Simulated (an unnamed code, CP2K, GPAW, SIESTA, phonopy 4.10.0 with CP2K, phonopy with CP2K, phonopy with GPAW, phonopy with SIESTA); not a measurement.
# BiB (Fm-3m): zone-centre modes from displaced atoms, part 3 of 3

Wanted: relaxed cell and Γ modes of BiB (Fm-3m), from more than one program.

unnamed code; DFT LDA, scalar-relativistic, plane waves, PAW (first level; the others are named where they enter).

So far, highest optical zone-centre mode (no LO-TO term) (cm⁻¹): step 5 (linear response in the unnamed code, LDA) 231; step 7 (from forces to phonons, GPAW LDA) 223; step 10 (from forces to phonons, CP2K LDA DZVP-MOLOPT-SR-GTH) 196; step 13 (force constants by phonopy, SIESTA LDA SZP) 274.

The structure was built from a prototype and need not be the compound's stable phase.

### 15. Forces on displaced atoms, CP2K GFN1-xTB

Extended tight binding keeps a minimal basis and fitted matrix elements, to save cost against DFT; its parameters were fitted to molecules.

This step: GFN1-xTB tight binding, periodic (CP2K 2026.2).

forces.py

```python
import os
import numpy as np
from ase.io import read, write
from ase.calculators.cp2k import CP2K
from glob import glob

INP = '''&FORCE_EVAL
 &DFT
  &QS
   METHOD xTB
   EPS_DEFAULT 1E-12
   &XTB
    GFN_TYPE 1
    DO_EWALD T
    CHECK_ATOMIC_CHARGES F
   &END
  &END
  &POISSON
   &EWALD
    EWALD_TYPE SPME
    ALPHA 1.0
    GMAX 75
   &END
  &END
  &KPOINTS
   SCHEME MONKHORST-PACK 16 16 16
   GAMMA_CENTERED T
  &END
  &SCF
   EPS_SCF 1E-6
   SCF_GUESS ATOMIC
   ADDED_MOS 8
   &DIAGONALIZATION
   &END
   &MIXING
    METHOD BROYDEN_MIXING
    ALPHA 0.2
    NBUFFER 10
   &END
   &SMEAR
    METHOD FERMI_DIRAC
    ELECTRONIC_TEMPERATURE 1160
   &END
  &END
 &END
&END'''

def calculator(label):
    return CP2K(command='mpirun -n 2 cp2k.psmp -s', label=label, xc=None, basis_set=None, basis_set_file=None, potential_file=None,
                pseudo_potential=None, cutoff=None, max_scf=200, poisson_solver=None, stress_tensor=False, print_level='MEDIUM', inp=INP)

forces = []
for name in sorted(glob('POSCAR-*')):
    atoms = read(name, format='vasp')
    atoms.calc = calculator(name.replace('POSCAR', 'disp'))
    forces.append(atoms.get_forces())
    print(name, 'energy', round(atoms.get_potential_energy(), 6), 'eV  largest force', round(float(abs(forces[-1]).max()), 5), 'eV/A', flush=True)
    atoms.calc.close()
np.save('forces.npy', np.array(forces))
```

POSCAR

```
B  Bi
 1.0000000000000000
     0.0000000000000000    2.5846022636539829    2.5846022636539829
     2.5846022636539829    0.0000000000000000    2.5846022636539829
     2.5846022636539829    2.5846022636539829   -0.0000000000000000
 B   Bi 
   1   1
Direct
  0.0000000000000000 -0.0000000000000000 -0.0000000000000000
  0.4999999999999999  0.4999999999999999  0.4999999999999999
```

displace.py

```python
import phonopy
from phonopy.interface.calculator import read_crystal_structure, write_supercells_with_displacements

cell, info = read_crystal_structure('POSCAR', interface_mode='vasp')
ph = phonopy.Phonopy(cell, supercell_matrix=[1, 1, 1], primitive_matrix='P')
ph.generate_displacements(distance=0.03)
write_supercells_with_displacements('vasp', ph.supercell, ph.supercells_with_displacements)
ph.save('phonopy_disp.yaml')
print(len(ph.supercells_with_displacements), 'displaced supercells of', len(ph.supercell), 'atoms')
```

Command:

```sh
> python displace.py
> python forces.py
```

The program printed:

```text
POSCAR-001 energy -98.742593 eV  largest force 0.0423 eV/A
POSCAR-002 energy -98.742593 eV  largest force 0.0423 eV/A
```

Numbers from this step:

```yaml
net_force_left_over_by_displaced_cell: 0, 0 eV/Å
```

The largest force component is 0.042 eV/Å.

### 16. Force constants by phonopy, CP2K GFN1-xTB

phonons.py

```python
import numpy as np
import phonopy

ph = phonopy.load('phonopy_disp.yaml', produce_fc=False, is_nac=False)
f = np.load('forces.npy')
ph.forces = f - f.mean(axis=1, keepdims=True)
ph.produce_force_constants()
ph.symmetrize_force_constants()
ph.run_qpoints([[0, 0, 0]])
print('THz', np.round(ph.qpoints.frequencies[0], 3))
ph.set_irreps([0, 0, 0], degeneracy_tolerance=0.05)
ph.show_irreps()
```

Command:

```sh
> python phonons.py
```

The program printed:

```text
THz [-0.    -0.     0.     6.886  6.886  6.886]

-------------------------------
  Irreducible representations
-------------------------------
q-point: [0. 0. 0.]
Point group: m-3m
Point group at q-point: m-3m

Original rotation matrices:

     1         2         3         4         5         6
 --------  --------  --------  --------  --------  --------
  1  0  0  -1  0  0   1  1  1  -1 -1 -1   0  1  0   0 -1  0
  0  1  0   0 -1  0   0  0 -1   0  0  1   1  0  0  -1  0  0
  0  0  1   0  0 -1  -1  0  0   1  0  0  -1 -1 -1   1  1  1

     7         8         9        10        11        12
 --------  --------  --------  --------  --------  --------
[...]
13        14        15        16        17        18
 --------  --------  --------  --------  --------  --------
[...]
37        38        39        40        41        42
[...]
43        44        45        46        47        48
[...]
Transformation matrix:

 0.000  0.500  0.500
 0.500  0.000  0.500
 0.500  0.500  0.000

[...]
C4        S4       C4^2       sgh       C2        sgd
[...]
C4^2       sgh       C2        sgd       C3        S6
[...]
C2        sgd       C3        S6        C4        S4
[...]
C3        S6        C2        sgd       C3        S6
[...]
C4        S4        C3        S6        C4        S4
[...]
C3        S6        C2        sgd       C3        S6
 --------  --------  --------  --------  --------  --------
[...]
C2        sgd       C3        S6        C4        S4
 --------  --------  --------  --------  --------  --------
[...]
0  0 -1   0  0  1   0  0 -1   0  0  1   0  0 -1   0  0  1
  0 -1  0   0  1  0  -1  0  0   1  0  0   0  1  0   0 -1  0

Character table:

  1 (  -0.000): T1u
    ( 3,   0.0) ( 3, 180.0) ( 1,   0.0) ( 1, 180.0) ( 1, 180.0) ( 1,   0.0)
    ( 1,   0.0) ( 1, 180.0) ( 1, 180.0) ( 1,   0.0) ( 1, 180.0) ( 1,   0.0)
    ( 1, 180.0) ( 1,   0.0) ( 1, 180.0) ( 1,   0.0) ( 0,   0.0) ( 0,   0.0)
[...]
4 (   6.886): T1u
[...]
( 0,   0.0) ( 0,   0.0) ( 1, 180.0) ( 1,   0.0) ( 0,   0.0) ( 0,   0.0)
    ( 1, 180.0) ( 1,   0.0) ( 0,   0.0) ( 0,   0.0) ( 1,   0.0) ( 1, 180.0)
```

Numbers from this step:

* highest optical zone-centre mode (no LO-TO term): 229.7 cm⁻¹
* lowest optical zone-centre mode: 229.7 cm⁻¹

No LO-TO term; unit eigenvectors of the mass-weighted matrix. The modes at Γ (shares of kinetic energy by element, %):

```tsv
mode	frequency (cm⁻¹)	symmetry	B %	Bi %
1	0.0	T1u	5	95
2	0.0	T1u	5	95
3	0.0	T1u	5	95
4	229.7	T1u	95	5
5	229.7	T1u	95	5
6	229.7	T1u	95	5
```

The highest optical mode goes from 230.7 cm⁻¹ in the first level to 229.7 cm⁻¹ in the same cell, which was relaxed with LDA and not with GFN1-xTB.

### 17. Side by side: unnamed-code LDA and CP2K GFN1-xTB

Modes are paired by rank here, not by symmetry.

Numbers from this step:

* root-mean-square difference: 0.99 cm⁻¹
* largest difference: 0.99 cm⁻¹

Mode numbers are those of the first run; the acoustic modes at Γ are left out. Frequencies side by side, by row:

```tsv
q (reciprocal lattice)	mode	unnamed-code LDA (cm⁻¹)	CP2K GFN1-xTB (cm⁻¹)
0 0 0	4	230.7	229.7
0 0 0	5	230.7	229.7
0 0 0	6	230.7	229.7
```

The largest difference on the solved modes is 0.99 cm⁻¹, 0.43 % of the first level's highest frequency.

### 18. All levels side by side

Results are set side by side.

Optical modes at the zone centre, no LO-TO term. Levels:

```tsv
level	volume (Å³/atom)	highest (cm⁻¹)	median (cm⁻¹)	lowest optical (cm⁻¹)	imaginary modes	CPU time (s)
unnamed-code LDA	17.27	230.7	230.7	230.7	0	71.6
GPAW LDA 500	17.27	222.9	222.9	222.9	0	-
CP2K LDA DZVP-MOLOPT-SR-GTH 800	17.27	196.1	196.1	196.1	0	-
SIESTA LDA SZP	17.27	274	274	274	0	-
CP2K GFN1-xTB	17.27	229.7	229.7	229.7	0	-
```

The highest mode spans 196.1 to 274.0 cm⁻¹ over the rows.

### 19. Results

| Quantity | Value |
| --- | --- |
| space group after relaxation | Fm-3m |
| volume per atom | 17.3 Å³ |
| highest and lowest optical mode, unnamed-code LDA | 231 and 231 cm⁻¹ |
| highest and lowest optical mode, GPAW LDA 500 | 223 and 223 cm⁻¹ |
| highest and lowest optical mode, CP2K LDA DZVP-MOLOPT-SR-GTH 800 | 196 and 196 cm⁻¹ |
| highest and lowest optical mode, SIESTA LDA SZP | 274 and 274 cm⁻¹ |
| highest and lowest optical mode, CP2K GFN1-xTB | 230 and 230 cm⁻¹ |
| highest optical zone-centre mode (no LO-TO term) (first level) | 230.7 cm⁻¹ |

**Reading.** With unnamed-code LDA the optical modes of BiB at the zone centre lie at 231 cm⁻¹, so it is stable at Γ. In the first level's cell, CP2K GFN1-xTB misses unnamed-code LDA by 0.43 %, and SIESTA LDA SZP, the farthest, misses it by 19 % of its highest frequency (root mean square). Of the further levels GPAW LDA 500 and CP2K GFN1-xTB stand closest, 2.9 % apart by the same measure. Where modes are paired by rank, a crossing of modes can hide larger changes than these shares show. No row of the table has an imaginary mode at the zone centre; other wavevectors were not solved. Fitted and semiempirical models are trusted only near the systems that they were fitted to. These are harmonic frequencies at zero temperature: anharmonic shifts and linewidths and thermal expansion are left out. Spin-orbit coupling is left out, which can matter for the heavy elements here. In a metal the frequencies hang on the k mesh and the smearing, most of all near Kohn anomalies. The structure is a hypothetical one, built on a prototype. The electrons are smeared by 0.0999611 and 0.1 eV in the forces, which acts like an electron temperature; in a metal or semimetal, modes can move by several per cent with it and with the k mesh.

[Host names and launcher messages were left out of these logs when they were recorded.]

[Logs are printed without paths, hosts, clocks, repeated set-up lines and the standing remarks that a program may print on its own settings, such as how far it seeks lower states.]

[Hosts, paths, dates, database ids (printed as entryN), source tags and the programs' standing remarks are cut or masked in the printed files.]
